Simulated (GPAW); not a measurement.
Entries from a set of simulations; values are calculated unless marked as measured.

```
! title: B/Rh(110): work function by functional and basis
! method: GPAW, PAW setups; slab in vacuum (and 2 further levels or steps)
! program: GPAW 26.7.0
! settings of one run: mode pw, cutoff 500 eV, PBE, k mesh (8, 12), fermi-dirac smearing, smearing width 0.1 eV, nbands 200, dipole on, probe 6.8 Å
! cost: 10 runs, 3.9 h in all on 1 thread of Intel Xeon Platinum 8488C (Sapphire Rapids), shared host (the runs of this entry)
! notes: The in-plane lattice was kept as typed, which isn’t the functional’s own and leaves some strain; spin-orbit coupling and temperature are left out.
! work function, upper and lower face: 5.728 and 4.525 eV
! dipole along the normal: -0.0679 e Å
CELL_PARAMETERS angstrom
3.80000 0.00000 0.00000
0.00000 2.68701 0.00000
0.00000 0.00000 25.63401
ATOMIC_POSITIONS crystal
Rh 0.00000 0.00000 0.35110
Rh 0.50000 0.50000 0.40351
Rh 0.00000 0.00000 0.45592
Rh 0.50000 0.50000 0.51229
Rh 0.00000 0.00000 0.56555
B 0.00000 0.00000 0.63653
```

[Logs are printed without paths, hosts, clocks, repeated set-up lines and the standing remarks that a program may print on its own settings, such as how far it seeks lower states.]

[Hosts, paths, dates, database ids (printed as entryN), source tags and the programs' standing remarks are cut or masked in the printed files.]
